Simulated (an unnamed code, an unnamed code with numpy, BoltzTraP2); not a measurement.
## Sc2AsP (invented, CuAu-ordered zincblende type): deformation potentials from strained cells

Wanted: volume and shear deformation potentials of Sc2AsP (invented, CuAu-ordered zincblende type), with elastic constants from the same runs. The cell was relaxed beforehand at this level; its volume lies 26.8 % under that of the starting entry.

Method: DFT PBEsol, scalar-relativistic, plane waves, PAW, in the unnamed code.

Most raw output is cut from this account.

## Step 1: Starting point

Symmetry: P-4m2, No. 115, tetragonal system. The conventional cell has a = 4.213 Å, b = 4.213 Å, c = 5.940 Å, α = 90.00°, β = 90.00°, γ = 90.00°. Nearest to P lie 4 Sc at 2.55 Å. As has 4 Sc at 2.61 Å nearest. Nearest to Sc lie 2 P at 2.55 Å and 2 As at 2.61 Å. Farther neighbours are not listed.

## Step 2: Tighter thresholds

The runs that follow take small differences, which need a base closer to rest than an ordinary relaxation gives.

input.yaml

```yaml
crystal:
  lattice:
    - [4.2130544208, 0.0, 0.0]
    - [0.0, 4.2130544208, 0.0]
    - [0.0, 0.0, 5.9398218516]
  atoms:
    - { symbol: P, position: [0.0, 0.0, 0.0] }
    - { symbol: As, position: [0.5, 0.5, 0.5] }
    - { symbol: Sc, position: [0.0, 0.5, 0.2405501075] }
    - { symbol: Sc, position: [0.5, 0.0, 0.7594498925] }
kpoints:
  mp_grid: { grid: [6, 6, 6] }
hamiltonian:
  xc: pbesol
scf:
  occupations: { method: fixed }
output:
  forces: true
  stress: true
  eigenvalues: true
relax:
  adjacent_minimum: "off"
  f_tol: 0.001
  max_steps: 60
  cell: { stress_tol: 0.01 }
```

Launch:

```sh
dft run input.yaml --threads 2 --pin off --max-ram 5120MiB --backend cpu --events-out ev --progress --plain --runs-dir out
```

Elapsed: 14 s, on 2 threads of Intel Xeon 6975P-C (Granite Rapids), shared host; peak memory 0.48 GiB; 28 s of CPU time.

Step by step:

```
step  energy less that of the first step (eV)  largest force component (eV/Å)  pressure (GPa)  volume (Å³)
   1                                   0.0000                          0.0011            0.00       105.43
   2                                   0.0000                          0.0010            0.00       105.44
   3                                   0.0000                          0.0016           -0.01       105.45
   4                                   0.0000                          0.0010            0.00       105.44
  5*                                   0.0000                          0.0010            0.00       105.44
```

Relaxation steps marked * repeat the geometry before them on a plane-wave basis chosen anew for their cell, so energy and pressure can jump there.

The run keeps the 8 symmetry operations that it works with, so distortions that break them were not tested.

```
conventional cell, symmetrised  before  after  change
                         a (Å)   4.213  4.217  +0.1 %
                         b (Å)   4.213  4.217  +0.1 %
                         c (Å)   5.940  5.930  -0.2 %
              volume (Å³/atom)   26.36  26.36  +0.0 %
```

Final coordinates:

```xyz
4
Lattice="4.2166 0.0000 0.0000 0.0000 4.2166 0.0000 0.0000 0.0000 5.9302" Properties=species:S:1:pos:R:3 pbc="T T T"
P     0.0000    0.0000    0.0000
As    2.1083    2.1083    2.9651
Sc    0.0000    2.1083    1.4265
Sc    2.1083    0.0000    4.5037
```

Numbers from this step:

```
free energy                         : -9779.2817 eV
pressure                            : -0.003041 GPa
energy per atom                     : -2444.8204 eV
volume per atom                     : 26.36 Å³
VBM k                               : 0, 0, 0
CBM k                               : -0.5, -0.5, 0
gap on the ground-state mesh        : 1.354 eV
direct gap on the ground-state mesh : 1.382 eV
```

The cell grew by 0.0 % in volume.

## Step 3: Curvature at the band edges

Central differences along 13 directions give the curvature at each extremum. Two step lengths are used, which the caption names.

input.yaml

```yaml
crystal:
  lattice:
    - [4.2166350442, 0.0, 0.0]
    - [0.0, 4.2166350442, 0.0]
    - [0.0, 0.0, 5.9302040237]
  atoms:
    - { symbol: P, position: [0.0, 0.0, 0.0] }
    - { symbol: As, position: [0.5, 0.5, 0.5] }
    - { symbol: Sc, position: [0.0, 0.5, 0.2405413172] }
    - { symbol: Sc, position: [0.5, 0.0, 0.7594586828] }
kpoints:
  mp_grid: { grid: [6, 6, 6] }
hamiltonian:
  xc: pbesol
scf:
  occupations: { method: gaussian, width: 0.01 }
  n_extra_bands: 10
output:
  eigenvalues: true
  eigenstates:
    kpoints:
      - [-0.5, -0.5, 0.0]
      - [-0.494631214, -0.5, 0.0]
      - [-0.5, -0.494631214, 0.0]
      - [-0.5, -0.5, 0.00755057]
      - [-0.496203695, -0.496203695, 0.0]
      - [-0.496203695, -0.503796305, 0.0]
      - [-0.496203695, -0.5, 0.005339059]
      - [-0.496203695, -0.5, -0.005339059]
      [... 204 more points cut here ...]
checkpoint:
  read: start.run
  write: ck
  compress: false
  write_wavefunctions: false
  write_every: 100000
```

Wall time 12 s (2 threads); peak memory 0.64 GiB.

Numbers from this step:

```yaml
gap: 1.354 eV
least_direct_gap_at_the_extrema: 1.382 eV
```

Principal masses from central differences at 0.008 and 0.03 1/Å; none where several bands meet, where no mass tensor could be fitted or where the gap at the point is too small for a parabola. Band extrema:

```
      band  point    k1    k2  k3  valleys in the zone  degeneracy  E - E_VBM (eV)  direct gap there (eV)  m1 (m_e)  m2 (m_e)  m3 (m_e)  DOS mass of one valley (m_e)  conductivity mass (m_e)  non-parabolicity (1/eV)
conduction      M  -0.5  -0.5   0                    1           1           1.354                  1.382      2.08      2.08      2.88                          2.32                     2.29                        -
conduction      Γ     0     0   0                    1           1           1.451                  1.451       1.8      3.22      3.22                          2.65                     2.55                        -
   valence      Γ     0     0   0                    1           2               0                  1.451         -         -         -                             -                        -                        -
   valence      M  -0.5  -0.5   0                    1           1         -0.0277                  1.382      1.51      1.51      2.57                           1.8                     1.75                        -
```

The refined gap is 1.354 eV, within a few meV of the value on the ground-state mesh.

## Step 4: Strained cell: uniform, +0.5 %

Uniform scaling of the cell gives the volume potentials and the stiffness against it.

The cell differs from the one that the last finished run ended in (a 4.217 → 4.238 Å, b 4.217 → 4.238 Å, c 5.930 → 5.960 Å).

input.yaml

```yaml
crystal:
  lattice:
    - [4.2377182194, 0.0, 0.0]
    - [0.0, 4.2377182194, 0.0]
    - [0.0, 0.0, 5.9598550438]
  atoms:
    - { symbol: P, position: [0.0, 0.0, 0.0] }
    - { symbol: As, position: [0.5, 0.5, 0.5] }
    - { symbol: Sc, position: [0.0, 0.5, 0.2405413172] }
    - { symbol: Sc, position: [0.5, 0.0, 0.7594586828] }
kpoints:
  mp_grid: { grid: [6, 6, 4] }
hamiltonian:
  xc: pbesol
scf:
  occupations: { method: gaussian, width: 0.01 }
  n_extra_bands: 8
output:
  forces: true
  stress: true
  eigenvalues: true
  eigenstates: { kpoints: [[0.5, 0.5, 0.0], [0.0, 0.0, 0.0], [0.0, 0.0, 0.0]] }
  write_potential: true
  volumetric_format: npy
relax:
  adjacent_minimum: "off"
  f_tol: 0.002
  max_steps: 30
```

The job ended after 4.8 s (2 threads; peak memory 0.46 GiB; 9.1 s of CPU time).

No atom moved by 0.005 Å in the relaxation.

From the run's Fermi level; bands 1 to 21 are filled. Levels at the listed points:

```
 k1   k2  k3  band 19 (eV)  band 20 (eV)  band 21 (eV)  band 22 (eV)  band 23 (eV)  band 24 (eV)
0.5  0.5   0       -0.7241       -0.7199       -0.7128        0.6842        0.8707         2.346
  0    0   0        -1.228       -0.6843       -0.6843        0.7803         2.077         2.121
  0    0   0        -1.228       -0.6843       -0.6843        0.7803         2.077         2.121
```

The pressure is -0.92 GPa.

## Step 5: Strained cell: uniform, -0.5 %

The opposite sign, so that central differences cancel the even orders.

The cell differs from the one that the last finished run ended in (a 4.238 → 4.196 Å, b 4.238 → 4.196 Å, c 5.960 → 5.901 Å).

Changes to input.yaml since step 4:

```diff
@@ -2,5 +2,5 @@
   lattice:
-    - [4.2377182194, 0.0, 0.0]
-    - [0.0, 4.2377182194, 0.0]
-    - [0.0, 0.0, 5.9598550438]
+    - [4.195551869, 0.0, 0.0]
+    - [0.0, 4.195551869, 0.0]
+    - [0.0, 0.0, 5.9005530036]
   atoms:
```

Wall time 4.6 s (2 threads); peak memory 0.43 GiB.

Hardly anything moved in the relaxation; the energy changed by under 0.2 meV an atom.

From the run's Fermi level; bands 1 to 21 are filled. Levels at the listed points:

```
 k1   k2  k3  band 19 (eV)  band 20 (eV)  band 21 (eV)  band 22 (eV)  band 23 (eV)  band 24 (eV)
0.5  0.5   0       -0.7073       -0.7022       -0.6964        0.6693        0.8577         2.433
  0    0   0         -1.25       -0.6694       -0.6694        0.7677         2.136         2.183
  0    0   0         -1.25       -0.6694       -0.6694        0.7677         2.136         2.183
```

The pressure is 0.97 GPa.

## Step 6: Strained cell: along x, +0.5 %

A stretch along x gives the potentials and stresses for that axis.

The cell differs from the one that the last finished run ended in (a 4.196 → 4.238 Å, b 4.196 → 4.217 Å, c 5.901 → 5.930 Å).

Changes to input.yaml since step 5:

```diff
@@ -2,5 +2,5 @@
   lattice:
-    - [4.195551869, 0.0, 0.0]
-    - [0.0, 4.195551869, 0.0]
-    - [0.0, 0.0, 5.9005530036]
+    - [4.2377182194, 0.0, 0.0]
+    - [0.0, 4.2166350442, 0.0]
+    - [0.0, 0.0, 5.9302040237]
   atoms:
```

It took 13 s on 2 threads; peak memory 0.47 GiB; 25 s of CPU time.

No atom moved by 0.005 Å in the relaxation.

From the run's Fermi level; bands 1 to 21 are filled. Levels at the listed points:

```
 k1   k2  k3  band 19 (eV)  band 20 (eV)  band 21 (eV)  band 22 (eV)  band 23 (eV)  band 24 (eV)
0.5  0.5   0       -0.7191       -0.7133       -0.7076         0.673        0.8602         2.362
  0    0   0        -1.237       -0.7086        -0.673        0.7756         2.087         2.142
  0    0   0        -1.237       -0.7086        -0.673        0.7756         2.087         2.142
```

## Step 7: Strained cell: along x, -0.5 %

The cell differs from the one that the last finished run ended in (a 4.238 → 4.196 Å).

Changes to input.yaml since step 6:

```diff
@@ -2,3 +2,3 @@
   lattice:
-    - [4.2377182194, 0.0, 0.0]
+    - [4.195551869, 0.0, 0.0]
     - [0.0, 4.2166350442, 0.0]
```

Run time: 13 s. Hardware: 2 threads; peak memory 0.51 GiB.

No atom moved by 0.005 Å in the relaxation.

From the run's Fermi level; bands 1 to 21 are filled. Levels at the listed points:

```
 k1   k2  k3  band 19 (eV)  band 20 (eV)  band 21 (eV)  band 22 (eV)  band 23 (eV)  band 24 (eV)
0.5  0.5   0       -0.7278        -0.726       -0.7205        0.6629         0.851         2.387
  0    0   0        -1.259       -0.6993       -0.6629        0.7544         2.108         2.143
  0    0   0        -1.259       -0.6993       -0.6629        0.7544         2.108         2.143
```

## Step 8: Strained cell: along z, +0.5 %

A stretch along z gives the potentials and stresses for that axis.

The cell differs from the one that the last finished run ended in (a 4.196 → 4.217 Å, c 5.930 → 5.960 Å).

Changes to input.yaml since step 7:

```diff
@@ -2,5 +2,5 @@
   lattice:
-    - [4.195551869, 0.0, 0.0]
+    - [4.2166350442, 0.0, 0.0]
     - [0.0, 4.2166350442, 0.0]
-    - [0.0, 0.0, 5.9302040237]
+    - [0.0, 0.0, 5.9598550438]
   atoms:
```

Elapsed: 7.5 s, on 2 threads; peak memory 0.47 GiB.

From the run's Fermi level; bands 1 to 21 are filled. Levels at the listed points:

```
 k1   k2  k3  band 19 (eV)  band 20 (eV)  band 21 (eV)  band 22 (eV)  band 23 (eV)  band 24 (eV)
0.5  0.5   0        -0.731        -0.731       -0.7256        0.6745        0.8621          2.37
  0    0   0        -1.249       -0.6746       -0.6746        0.7597         2.099         2.122
  0    0   0        -1.249       -0.6746       -0.6746        0.7597         2.099         2.122
```

## Step 9: Strained cell: along z, -0.5 %

The same strain reversed: the difference of the two runs gives the linear term.

The cell differs from the one that the last finished run ended in (c 5.960 → 5.901 Å).

Changes to input.yaml since step 8:

```diff
@@ -4,3 +4,3 @@
     - [0.0, 4.2166350442, 0.0]
-    - [0.0, 0.0, 5.9598550438]
+    - [0.0, 0.0, 5.9005530036]
   atoms:
```

Run time: 7.4 s. Hardware: 2 threads; peak memory 0.46 GiB; 14 s of CPU time.

From the run's Fermi level; bands 1 to 21 are filled. Levels at the listed points:

```
 k1   k2  k3  band 19 (eV)  band 20 (eV)  band 21 (eV)  band 22 (eV)  band 23 (eV)  band 24 (eV)
0.5  0.5   0       -0.7008        -0.688        -0.684        0.6793        0.8671         2.407
  0    0   0        -1.228       -0.6794       -0.6794        0.7891         2.114         2.181
  0    0   0        -1.228       -0.6794       -0.6794        0.7891         2.114         2.181
```

## Step 10: Deformation potentials

Levels of different cells share no zero. Differences between bands need none; single edges are taken against the potential at the nuclei and a deep semicore band.

This step: DFT PBEsol, scalar-relativistic, plane waves, PAW (unnamed code with numpy post-processing).

This step gave:

| Item | Value |
| --- | --- |
| modulus for uniform scaling (Voigt) | 63.2 GPa |
| conduction volume potential | 4.392 eV, from the deepest semicore band |
| valence volume potential | 3.397 eV, from the deepest semicore band |
| longitudinal constants | 74.4, 74.4, 65.8 GPa, along x, y and z of the run's Cartesian frame, ions relaxed |
| effective acoustic potentials | 4.61, 5.21 eV, electrons and holes, as the scattering model takes them: the volume part, with a shear part where a uniaxial potential or b and d were obtained; below cubic symmetry the r.m.s. over the strain directions that were run, each counted once |
| bulk modulus | 63.1 GPa |
| volume deformation potential of the gap | 0.995 eV, dE_gap/dlnV |
| pressure coefficient of the gap | -11 meV/GPa |

Central differences at +-0.005; hydro per unit volume strain; mean over a degenerate set; potential at the nuclei: smooth potential under a Gaussian of 0.2 Å, mean over atoms; neither reference gives absolute potentials. Deformation, by row:

```
strain        band  point  kx (Å⁻¹)  ky (Å⁻¹)  kz (Å⁻¹)  dE/d(strain), from the electrostatic potential at the nuclei (eV)  the same from the deepest semicore band (eV)  lowest branch less the mean (eV)  highest branch less the mean (eV)
 hydro  conduction      M    -0.745    -0.745         0                                                              3.377                                         4.392                                 -                                  -
 hydro  conduction      Γ         0         0         0                                                              3.298                                         4.312                                 -                                  -
 hydro     valence      Γ         0         0         0                                                              2.383                                         3.397                                 0                                  0
    xx  conduction      M    -0.745    -0.745         0                                                              3.011                                         4.031                                 -                                  -
    xx  conduction      Γ         0         0         0                                                              4.117                                         5.137                                 -                                  -
    xx     valence      Γ         0         0         0                                                              1.026                                         2.046                            -3.604                              3.604
    zz  conduction      M    -0.745    -0.745         0                                                              4.117                                         5.128                                 -                                  -
    zz  conduction      Γ         0         0         0                                                              1.662                                         2.672                                 -                                  -
    zz     valence      Γ         0         0         0                                                              5.086                                         6.097                                 0                                  0
```

One per cent more volume, by uniform scaling, moves the gap of 1.35 eV by +10 meV.

## Step 11: Results

```
modulus for uniform scaling (Voigt)     : 63.2 GPa
conduction volume potential             : 4.392 eV, from the deepest semicore band
valence volume potential                : 3.397 eV, from the deepest semicore band
longitudinal constants                  : 74.4, 74.4, 65.8 GPa, along x, y and z of the run's Cartesian frame, ions relaxed
effective acoustic potentials           : 4.61, 5.21 eV, electrons and holes, as the scattering model takes them: the volume part, with a shear part where a uniaxial potential or b and d were obtained; below cubic symmetry the r.m.s. over the strain directions that were run, each counted once
bulk modulus                            : 63.1 GPa
volume deformation potential of the gap : 0.995 eV, dE_gap/dlnV
pressure coefficient of the gap         : -11 meV/GPa
```

What this shows: The gap changes by 0.99 eV per unit of uniform volume strain, and by -11 meV per GPa of hydrostatic pressure. Uniform shrinking of the cell narrows the gap. Pressure strains the axes unevenly, so the pressure coefficient follows from the strain along each axis and is not the volume potential over the bulk modulus. Differences between bands need no reference. Shifts of a single edge depend on the reference, and neither one used here is absolute. Spin–orbit coupling is left out, which can shift and split bands of the heavier elements. The structure was built on a prototype and is not known to exist; its stability against other structures was not tested. Below cubic symmetry pressure strains the axes unequally, so the pressure coefficient is built from the potentials along the axes and differs from −a/B.

[Launcher and loader lines and one remark on files are left out of these logs.]

[Logs are printed without paths, hosts, clocks, repeated set-up lines and the standing remarks that a program may print on its own settings, such as how far it seeks lower states.]

[Hosts, paths, dates, database ids (printed as entryN), source tags and the programs' standing remarks are cut or masked in the printed files.]
